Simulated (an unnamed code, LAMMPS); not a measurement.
# Glassy 76SiO2-24K2O (mol %) (114 atoms): cheaper and dearer calculations compared, part 3 of 3

Aim: see how far forces, energy, pressure and gap of glassy 76SiO2-24K2O (mol %) (114 atoms) move when the settings change, and what each change costs. A setting counts as converged where the r.m.s. difference of forces stays under 1 % of the r.m.s. force.

unnamed code; Kohn-Sham DFT, PBE, PAW (set soft_2), plane waves.

The cell: 29 Si, 18 K and 67 O. The quench rate of 25 K/ps is orders of magnitude faster than experiment. The network of bonds at the start is that of the classical potential that made the cell. Sampling is at Γ alone, for a cell whose shortest periodic width is 12 Å.

So far. Step 8 (Accuracy high): Forces differ from the reference by 0.015 meV/Å r.m.s., 0.0018 % of their size, well within a tolerance of 1 %. Step 9 (Support functions low): Forces differ from the reference by 0.6 meV/Å r.m.s., 0.070 % of their size, well within a tolerance of 1 %; the energy by -4.5 meV/atom. It took 58 s and 13 cycles; the reference's time can't be set against it, since the two runs asked for unlike analyses.

### 11. Other settings

The meta-GGA r2SCAN uses the kinetic energy density as well as the density and its gradient. Changed here: hamiltonian.xc = "r2scan", scf.mixing.algorithm = "broyden" and scf.mixing.beta = 0.9.

This step: Kohn-Sham DFT, r2SCAN, PAW (set soft_2), plane waves (unnamed code).

input.yaml

```yaml
crystal:
  lattice:
    - [12.03907, 0.0, 0.0]
    - [0.0, 12.03907, 0.0]
    - [0.0, 0.0, 12.03907]
  atoms:
    [... the 114 atom lines of step 3 ...]
kpoints:
  mp_grid: { grid: [1, 1, 1] }
hamiltonian:
  xc: r2scan
scf:
  occupations: { method: fixed }
  mixing: { algorithm: broyden, beta: 0.9 }
output:
  forces: true
  stress: true
  populations: true
  dos:
    method: { smearing: { sigma: 0.1 } }
    de: 0.1
    projected: { site_lists: { K: [K], O: [O], Si: [Si] } }
  eigenvalues: true
```

Launch:

```sh
> dft run input.yaml --threads 8 --pin off --max-ram 15872MiB --backend cpu --events-out ev --progress --plain --runs-dir out
```

Numbers of over 12 decimals in the logs are rounded to 6 here.

What it wrote:

```text
[...]
Crystal: 114 atoms, lattice volume = 1744.933 Å³
Basis set: ecut = 500 eV, 44059 PW (Γ), exchange–correlation on 360×360×360 points (64 copies of the dense FFT grid, shifted against one another)
Bands: 454, of which v1, the nominal top of the filled ones, is band 340 counted from 1 (339 counted from 0)
Symmetry: 1 space group operations
[...]
k-points: 1
[...]
SCF iter   1: F=—  HF=-84523.721793 eV  |F-HF|=—  |Δ(HF+E_count)|=         —  Δρ=6.93e-3  dr2=9.11e-1  dr2_τ=8.37e0  ethr=1.77e-3  ⟨swp⟩=4.0  Hψ=1761  notcnv=0  defer=111
[...]
SCF iter   8: F=—  HF=-84526.632600 eV  |F-HF|=—  |Δ(HF+E_count)|=   1.24e-6  Δρ=8.03e-6  dr2=1.04e-6  dr2_τ=1.14e-7  ethr=9.39e-10  ⟨swp⟩=2.0  Hψ=664  notcnv=0  defer=109  κ⁻¹=2.6e-7(r=7)
SCF iter   9: F=-84526.632601 eV  HF=-84526.632600 eV  |F-HF|=6.09e-8  |Δ(HF+E_count)|=   4.98e-7  Δρ=2.38e-6  dr2=9.79e-8  dr2_τ=9.78e-9  ethr=1.47e-11  ⟨swp⟩=18.0  Hψ=3267  notcnv=0
SCF 1 converged in 9 iterations: F = -84526.632601 eV  dr2 = 9.79e-8
[...]
SCF converged after 9 iterations
[...]
Free energy (F): -84526.632601 eV
[...]
Internal energy: -84526.632601 eV  (E = F + TS)
E sigma→0 (E₀):  -84526.632601 eV
Fermi energy:    3.811090 eV
[...]
Σ components = -84526.632601   (vs F -84526.632601, Δ=0.00e0)
--- Forces (eV/Å), atoms counted from 1 ---
  atom   1  Si    -0.27598021     0.09111111    -0.46909786
  atom   2  Si     0.72207493    -0.57022443     1.09756327
  atom   3  Si     0.45749449    -1.00824755    -0.89777556
  atom   4  Si    -0.74424671     0.55241867    -0.10160843
[...]
atom 114  O      0.11489883    -0.07066091    -0.67860450
  max |Σ_I F_I| component: 1.77e-4 eV/Å
--- Stress (GPa, compression-positive) ---
        1.578340      -0.274837      -0.043480
       -0.274838       1.538465      -0.422353
       -0.043482      -0.422352       1.395337
  P = ⅓ Tr σ = 1.5040 GPa (15.040 kbar)
--- Band table (eV) ---
[...]
--- Löwdin populations: 114 sites ---
  site symbol       q [e]
     0     Si      2.2487
     1     Si      2.1617
     2     Si      2.1655
[...]
113      O      6.8430
  spilling = 0.011234 (of n_electrons = 680.000000)
```

The job ended after 18 s (8 threads of Intel Xeon 6975P-C (Granite Rapids), shared host; peak memory 5 GiB; 2.2 min of CPU time).

Forces differ from the reference by 142 meV/Å r.m.s., 17 % of their size; the pressure by -3.9 GPa and the gap by +0.51 eV. It took 18 s and 9 cycles; the reference's time can't be set against it, since the two runs asked for unlike analyses.

### 12. All settings compared

Each row is set against the plane-wave reference (Kohn-Sham DFT, PBE, PAW (set soft_2), plane waves; r.m.s. force component 0.851 eV/Å). Energies are set beside the reference only for runs with its functional, potentials and electron count. The program adds a Pulay correction for the finite basis to its stress, so pressure follows the cutoff otherwise than in a code without one. Times are for 8 threads of Intel Xeon 6975P-C (Granite Rapids), shared host. The reference's time includes ELF and grids, which some other runs skip.

| run | Δ force, r.m.s. (meV/Å) | share of r.m.s. force (%) | Δ energy (meV/atom) | Δ pressure (GPa) | Δ gap (eV) | cycles | time | host memory (GiB) |
| --- | --- | --- | --- | --- | --- | --- | --- | --- |
| reference | - | - | - | - | - | 9 | 8.6 s | 2.5 |
| dispersion D3(BJ)+ATM | 9.01 | 1.06 | - | -1.53 | 0 | 9 | 8.7 s | 2.5 |
| cutoff 350 eV | 6.09 | 0.716 | 53.7 | -0.0724 | -0.0042 | 10 | 7.5 s | 2.0 |
| functional BLYP | 21.4 | 2.52 | - | 1.23 | 0.0091 | 10 | 9.2 s | 2.5 |
| functional r2SCAN (500 eV) | 142 | 16.7 | - | -3.89 | 0.506 | 10 | 18 s | 5.0 |
| accuracy high | 0.015 | 0.0018 | 0 | 0 | 0 | 12 | 9.8 s | 2.7 |
| support functions low | 0.6 | 0.0704 | -4.51 | 0.0074 | 7.0e-4 | 13 | 58 s | 4.3 |
| hamiltonian.xc = "r2scan", scf.mixing.algorithm = "broyden" and scf.mixing.beta = 0.9 | 142 | 16.7 | - | -3.89 | 0.506 | 9 | 18 s | 5.0 |

### 13. What the reference run shows

With the settings judged, the reference run is read for its physics.

Length of the force by element:

| element | coordination | atoms | mean length of the force (eV/Å) | spread | least | most |
| --- | --- | --- | --- | --- | --- | --- |
| K | all | 18 | 0.699 | 0.282 | 0.261 | 1.28 |
| O | all | 67 | 1.42 | 0.744 | 0.0952 | 2.90 |
| Si | all | 29 | 1.42 | 0.525 | 0.376 | 2.58 |

Löwdin charges by element (they lack the spilled electrons, 0.068 e an atom on average):

| element | coordination | atoms | mean charge (e) | spread | least | most |
| --- | --- | --- | --- | --- | --- | --- |
| K | all | 18 | 0.868 | 0.0094 | 0.849 | 0.884 |
| O | all | 67 | -0.864 | 0.08 | -1.02 | -0.773 |
| Si | all | 29 | 1.72 | 0.0424 | 1.67 | 1.79 |

Density of states as counts of states in windows of 1 eV (from the Fermi level), total and the larger projections:

| from (eV) | to (eV) | total | O p | Si p |
| --- | --- | --- | --- | --- |
| -10 | -9 | 13.3 | 9.0 | 1.0 |
| -9 | -8 | 19.5 | 13.9 | 2.2 |
| -8 | -7 | 26.0 | 19.7 | 4.5 |
| -7 | -6 | 28.0 | 21.8 | 5.5 |
| -6 | -5 | 13.3 | 10.7 | 1.6 |
| -5 | -4 | 60.7 | 51.9 | 4.6 |
| -4 | -3 | 70.0 | 63.0 | 3.0 |
| -3 | -2 | 75.9 | 70.5 | 2.0 |
| -2 | -1 | 49.4 | 46.5 | 1.2 |
| -1 | 0 | 35.2 | 33.3 | 0.9 |
| 0 | 1 | 1.6 | 1.5 | 0.1 |
| 1 | 2 | 0.0 | 0.0 | 0.0 |
| 2 | 3 | 2.0 | 0.1 | 0.0 |
| 3 | 4 | 3.9 | 0.2 | 0.1 |
| 4 | 5 | 8.2 | 0.4 | 0.4 |

The curve was stored every 0.10 eV, coarse against its broadening of 0.08 eV, so these counts are rough.

With fixed occupations the program's Fermi level is the highest filled level; weight inside the gap is the broadening of levels at its edges.

Between -26 and -10 eV lie 251 more states.

The stored curve holds about 644 of the 680 electrons; the rest, give or take the few that broadening carries across the Fermi level, lie in deeper levels below its range.

The levels nearest the highest filled one (over half full), pooled over k-points and spins:

| level less the highest filled one (eV) | occupation |
| --- | --- |
| -0.541 | 2 |
| -0.439 | 2 |
| -0.427 | 2 |
| -0.350 | 2 |
| -0.158 | 2 |
| 0 | 2 |
| 2.81 | 0 |
| 3.65 | 0 |
| 3.85 | 0 |
| 4.18 | 0 |
| 4.39 | 0 |
| 4.70 | 0 |

ELF in the bc plane at fractional x = 0.085, with atoms of Si and K and O within 0.2 Å of it. It is the smooth field of the valence electrons, not physical close to the nuclei.

Values, 13 rows by 16 columns, each cell a mean:
```
0.84 0.75 0.15 0.01 0.01 0.00 0.03 0.20 0.44 0.33 0.03 0.03 0.41 0.70 0.31 0.27
0.21 0.24 0.23 0.05 0.04 0.02 0.14 0.39 0.23 0.03 0.14 0.18 0.21 0.57 0.30 0.04
0.45 0.74 0.77 0.39 0.02 0.01 0.11 0.33 0.20 0.02 0.14 0.21 0.03 0.06 0.02 0.03
0.40 0.71 0.72 0.36 0.02 0.02 0.01 0.02 0.05 0.07 0.03 0.20 0.24 0.03 0.06 0.14
0.55 0.28 0.20 0.07 0.43 0.55 0.19 0.03 0.14 0.18 0.30 0.73 0.74 0.26 0.53 0.71
0.70 0.11 0.05 0.22 0.72 0.69 0.55 0.04 0.16 0.13 0.33 0.70 0.73 0.32 0.60 0.69
0.20 0.02 0.01 0.12 0.51 0.61 0.31 0.02 0.24 0.59 0.50 0.18 0.22 0.20 0.19 0.32
0.24 0.59 0.43 0.05 0.05 0.04 0.01 0.02 0.36 0.73 0.68 0.14 0.08 0.20 0.13 0.03
0.62 0.78 0.83 0.22 0.03 0.01 0.01 0.04 0.23 0.38 0.22 0.03 0.01 0.02 0.05 0.04
0.25 0.66 0.60 0.10 0.29 0.33 0.05 0.13 0.68 0.81 0.40 0.02 0.02 0.25 0.60 0.54
0.39 0.04 0.02 0.39 0.82 0.81 0.44 0.06 0.37 0.51 0.18 0.22 0.21 0.48 0.77 0.77
0.11 0.02 0.02 0.25 0.78 0.79 0.27 0.31 0.56 0.45 0.18 0.66 0.53 0.24 0.50 0.35
0.58 0.50 0.07 0.02 0.12 0.12 0.07 0.62 0.67 0.71 0.13 0.20 0.14 0.11 0.05 0.12
```
Columns run along b (12.0 Å), rows up along c (12.0 Å). Atoms in or near the plane, at fractional coordinates: Si at (0.61, 0.57), Si at (0.85, 0.53), K at (0.10, 0.33), K at (0.31, 0.16), O at (0.31, 0.56), O at (0.53, 0.04), O at (0.74, 0.61), O at (0.11, 0.76), O at (0.97, 0.60).

Electrostatic potential energy in the bc plane at fractional x = 0.085, with atoms of Si and K and O within 0.2 Å of it. With pseudopotentials it is smooth inside the atoms' cores, unlike the true potential.

Ten even steps from '0' (-40 eV) to '9' (10 eV), each cell a mean:
```
4236899999999999887899999999999997
6557899999999999999999999999999998
8889999999999999999999888999999999
9999999999999999999999888999999999
9984479999999999999999888999999999
9940039999999999999999999999999999
8863379999999999999999999999999999
8777899999999999999988899899999998
5778999999999999998755673137888732
3889999996237999987200240015545300
7999999983004999986100165453001444
9999999997458999998533588872000489
9999999999999999999866899986435789
9888889999999999999866999999888999
8753468999999999999888999999999999
8500037899999999988778899999999999
8510037899999999987667899999999999
9865578888888999986347999999999999
9998888875446899997568999999985348
9999998851003789999888999998873138
9999998851003789999888999998777789
9999999875446899976788999999888999
8888999988888999710279999999999999
6457899999999999720389999999999998
```
Columns run along b (12.0 Å; values clipped at the 3rd and 97th percentile), rows up along c (12.0 Å). Atoms in or near the plane, at fractional coordinates: Si at (0.61, 0.57), Si at (0.85, 0.53), K at (0.10, 0.33), K at (0.31, 0.16), O at (0.31, 0.56), O at (0.53, 0.04), O at (0.74, 0.61), O at (0.11, 0.76), O at (0.97, 0.60).

Forces differ by site in this geometry: O atoms with 4 neighbours bear 2.1 eV/Å on average, against 0.89 eV/Å for those with 2. Mean Löwdin charges: K +0.87, O -0.86, Si +1.72 e (they miss 1.1 % of the electrons, so they add up to more than the cell's charge).

### 14. Local order

Bonds and neighbours are counted at the geometry of the runs.

Density 2.46 g/cm³, 15.31 Å³ an atom.

Pair distribution functions g(r), in bins of 0.2 Å:

| r (Å) | total | O-O | O-Si | O-K | Si-Si | Si-K | K-K |
| --- | --- | --- | --- | --- | --- | --- | --- |
| 1.50 | 1.41 | 0.00 | 4.71 | 0.00 | 0.00 | 0.00 | 0.00 |
| 1.70 | 3.37 | 0.00 | 11.25 | 0.00 | 0.00 | 0.00 | 0.00 |
| 1.90 | 0.00 | 0.00 | 0.00 | 0.00 | 0.00 | 0.00 | 0.00 |
| 2.10 | 0.00 | 0.00 | 0.00 | 0.00 | 0.00 | 0.00 | 0.00 |
| 2.30 | 0.00 | 0.00 | 0.00 | 0.00 | 0.00 | 0.00 | 0.00 |
| 2.50 | 1.09 | 2.88 | 0.00 | 0.53 | 0.00 | 0.00 | 0.00 |
| 2.70 | 2.25 | 4.80 | 0.00 | 3.02 | 0.00 | 0.00 | 1.16 |
| 2.90 | 0.55 | 0.19 | 0.00 | 2.02 | 0.74 | 0.00 | 2.54 |
| 3.10 | 0.69 | 0.22 | 0.11 | 0.84 | 6.05 | 0.14 | 0.86 |
| 3.30 | 0.81 | 0.78 | 0.36 | 0.80 | 1.43 | 1.70 | 2.02 |
| 3.50 | 0.90 | 0.52 | 1.04 | 1.01 | 0.00 | 2.38 | 1.07 |
| 3.70 | 1.15 | 0.79 | 1.77 | 0.68 | 0.00 | 2.53 | 0.64 |
| 3.90 | 1.17 | 0.71 | 1.88 | 0.84 | 0.43 | 1.84 | 1.11 |
| 4.10 | 1.25 | 0.87 | 2.12 | 0.71 | 0.59 | 1.35 | 1.77 |
| 4.30 | 1.21 | 0.98 | 1.59 | 1.03 | 1.24 | 1.01 | 1.59 |
| 4.50 | 0.81 | 0.79 | 0.82 | 0.82 | 0.91 | 0.60 | 1.28 |
| 4.70 | 0.98 | 1.13 | 0.70 | 1.15 | 1.50 | 0.66 | 0.78 |
| 4.90 | 1.06 | 1.58 | 0.56 | 1.09 | 1.31 | 0.39 | 0.88 |
| 5.10 | 1.10 | 1.65 | 0.49 | 1.40 | 0.96 | 0.46 | 0.66 |
| 5.30 | 1.06 | 1.23 | 0.84 | 1.09 | 1.35 | 0.85 | 0.91 |
| 5.50 | 0.91 | 0.74 | 0.97 | 0.99 | 1.16 | 0.96 | 0.99 |
| 5.70 | 0.92 | 0.69 | 1.14 | 0.96 | 1.07 | 0.86 | 0.92 |
| 5.90 | 0.85 | 0.72 | 1.04 | 0.79 | 0.66 | 1.16 | 0.25 |

Bonds by pair of elements; cutoffs follow the first minimum of g(r), held within bounds set by covalent radii, and pairs that aren't listed don't count as bonded:

| pair A-B | cutoff (Å) | bonds | mean length (Å) | spread (Å) | shortest (Å) | B about A | A about B |
| --- | --- | --- | --- | --- | --- | --- | --- |
| O-Si | 2.08 | 116 | 1.61 | 0.035 | 1.53 | 1.73 | 4 |
| O-K | 3.15 | 83 | 2.79 | 0.152 | 2.54 | 1.24 | 4.61 |

The cutoff for O-K falls short of the minimum of g(r), so counts run low and odd coordinations can be artefacts.

How many atoms have how many bonded neighbours:

| element | mean | 2 | 3 | 4 | 5 | 6 | 7 |
| --- | --- | --- | --- | --- | --- | --- | --- |
| K | 4.61 | 1 | 2 | 5 | 6 | 3 | 1 |
| O | 2.97 | 26 | 22 | 14 | 5 | 0 | 0 |
| Si | 4 | 0 | 0 | 29 | 0 | 0 | 0 |

Oxygen atoms by the number of network formers (Si, P, Ge, B, Al, As, Ga) bound to them:

| network formers bound to O | O atoms | per cent |
| --- | --- | --- |
| 0 | 0 | 0 |
| 1 | 18 | 26.9 |
| 2 | 49 | 73.1 |

Network units: each former by its oxygen neighbours and how many of them bridge to another former:

| former | O neighbours | bridging O | atoms |
| --- | --- | --- | --- |
| Si | 4 | 3 | 18 |
| Si | 4 | 4 | 11 |

Rings of the network by King's shortest-path rule, up to 12 atoms, one path for each pair of neighbours; H, halogens, alkali and alkaline-earth atoms are left out, and the last column divides by all other atoms, bonded or not:

| ring size (atoms) | rings | per network atom |
| --- | --- | --- |
| 8 | 1 | 0.01 |
| 10 | 9 | 0.094 |
| 12 | 5 | 0.052 |

First main peaks of g(r), for some of the pairs, lie near 2.6 Å (O-O), 1.6 Å (O-Si), 2.7 Å (O-K), 3.1 Å (Si-Si), 3.7 Å (Si-K) and 2.9 Å (K-K). 73 % of the oxygens bridge two formers (Si) and 27 % are non-bridging. The commonest Si unit has 4 oxygens, 3 of them shared with other formers (18 of 29 atoms). Rings of 10 atoms are the most common (60 % of those counted); sizes run from 8 to 12, where the search stops.

A closer look about O104, which bears the longest force: 14 atoms, nearest first, numbered in the order of the input, with positions taken from that point.

| atom | x | y | z | distance (Å) | bonds | Löwdin charge (e) | Fx | Fy | Fz (eV/Å) |
| --- | --- | --- | --- | --- | --- | --- | --- | --- | --- |
| O104 | 0.00 | 0.00 | 0.00 | 0.00 | 5 | -0.99 | 2.67 | -1.07 | -0.30 |
| Si9 | -1.49 | 0.32 | 0.22 | 1.54 | 4 | 1.68 | -2.21 | 1.21 | 0.53 |
| O88 | -1.78 | 1.90 | 0.07 | 2.61 | 2 | -0.81 | -0.07 | -0.09 | -1.12 |
| O67 | -2.47 | -0.52 | -0.78 | 2.64 | 3 | -0.83 | 1.16 | -0.76 | -0.64 |
| K32 | 2.57 | 0.55 | 0.46 | 2.66 | 4 | 0.87 | -0.02 | -0.10 | -0.24 |
| O108 | -2.10 | -0.07 | 1.71 | 2.71 | 3 | -0.83 | 0.80 | -0.82 | 0.56 |
| K39 | 1.13 | 2.22 | -1.27 | 2.79 | 4 | 0.87 | -0.19 | 1.10 | -0.38 |
| K37 | 1.29 | -1.67 | -2.02 | 2.92 | 4 | 0.85 | 0.24 | -0.21 | -0.60 |
| K36 | 0.27 | -0.75 | 2.93 | 3.04 | 5 | 0.86 | -0.36 | 0.28 | 0.39 |
| K30 | -1.47 | 1.46 | -3.11 | 3.74 | 2 | 0.87 | -0.41 | 0.06 | 0.05 |
| O65 | 2.67 | -1.70 | 2.13 | 3.82 | 5 | -1.00 | -1.29 | 0.36 | -2.04 |
| O56 | -0.66 | 3.39 | 1.80 | 3.90 | 2 | -0.82 | 0.27 | 0.47 | -0.92 |
| Si15 | -1.73 | 3.46 | 0.55 | 3.90 | 4 | 1.69 | 0.72 | 0.06 | 1.55 |
| O76 | 0.64 | 1.82 | 3.46 | 3.96 | 4 | -1.00 | 1.16 | -1.99 | 0.32 |

The column of bonds counts only the pairs O-Si within 2.08 Å, O-K within 3.15 Å; other neighbours, such as metal atoms beside each other in a compound, aren't counted, and periodic images can show an atom twice.

### 15. Summary of results

| Property | Result |
| --- | --- |
| free energy per atom | -739.0589 eV/atom |
| pressure | 5.396 GPa |
| r.m.s. force component | 0.8514 eV/Å |
| gap (highest filled to lowest empty level) | 2.811 eV |
| wall time of the 8 DFT runs | 2.3 min |

What this shows: Tightening the reference moves its forces by 0.0018 % with the preset high at the same cutoff, within the tolerance. No finished run tests a higher cutoff or a denser k-mesh on its own, so convergence there is open. Of the other numerical variants, support functions low (0.070 %) and cutoff 350 eV (0.72 %) stay within 1 % of the reference. Among the changes of functional, dispersion, potentials or spin set against this reference that can be judged, functional r2SCAN (500 eV) moves the forces most, by 142 meV/Å r.m.s. (17 %). Left aside here: hamiltonian.xc = "r2scan", scf.mixing.algorithm = "broyden" and scf.mixing.beta = 0.9 (142 meV/Å). At 114 atoms the run with support functions low takes roughly 6.7 times the time of plane waves (whose run also made extra analyses, so the like-for-like ratio is larger), in 13 SCF cycles against 9. Differences between support functions and plane waves include what basis error the plane-wave run still has.

The highest filled and lowest empty levels differ by 2.81 eV (at Γ alone); a semilocal functional tends to put such gaps too low. In a disordered cell it changes from sample to sample, and tail or defect levels can set it. Forces differ by site in this geometry: O atoms with 4 neighbours bear 2.1 eV/Å on average, against 0.89 eV/Å for those with 2. 73 % of the oxygens bridge two formers (Si) and 27 % are non-bridging.

**Limits.** The geometry was minimised with a classical potential after classical dynamics and isn't relaxed at this level: its force components are 0.85 eV/Å r.m.s. The pressure of 5.4 GPa belongs to a cell and atoms that aren't relaxed at this level.

[Logs are printed without paths, hosts, clocks, repeated set-up lines and the standing remarks that a program may print on its own settings, such as how far it seeks lower states.]

[Hosts, paths, dates, database ids (printed as entryN), source tags and the programs' standing remarks are cut or masked in the printed files.]
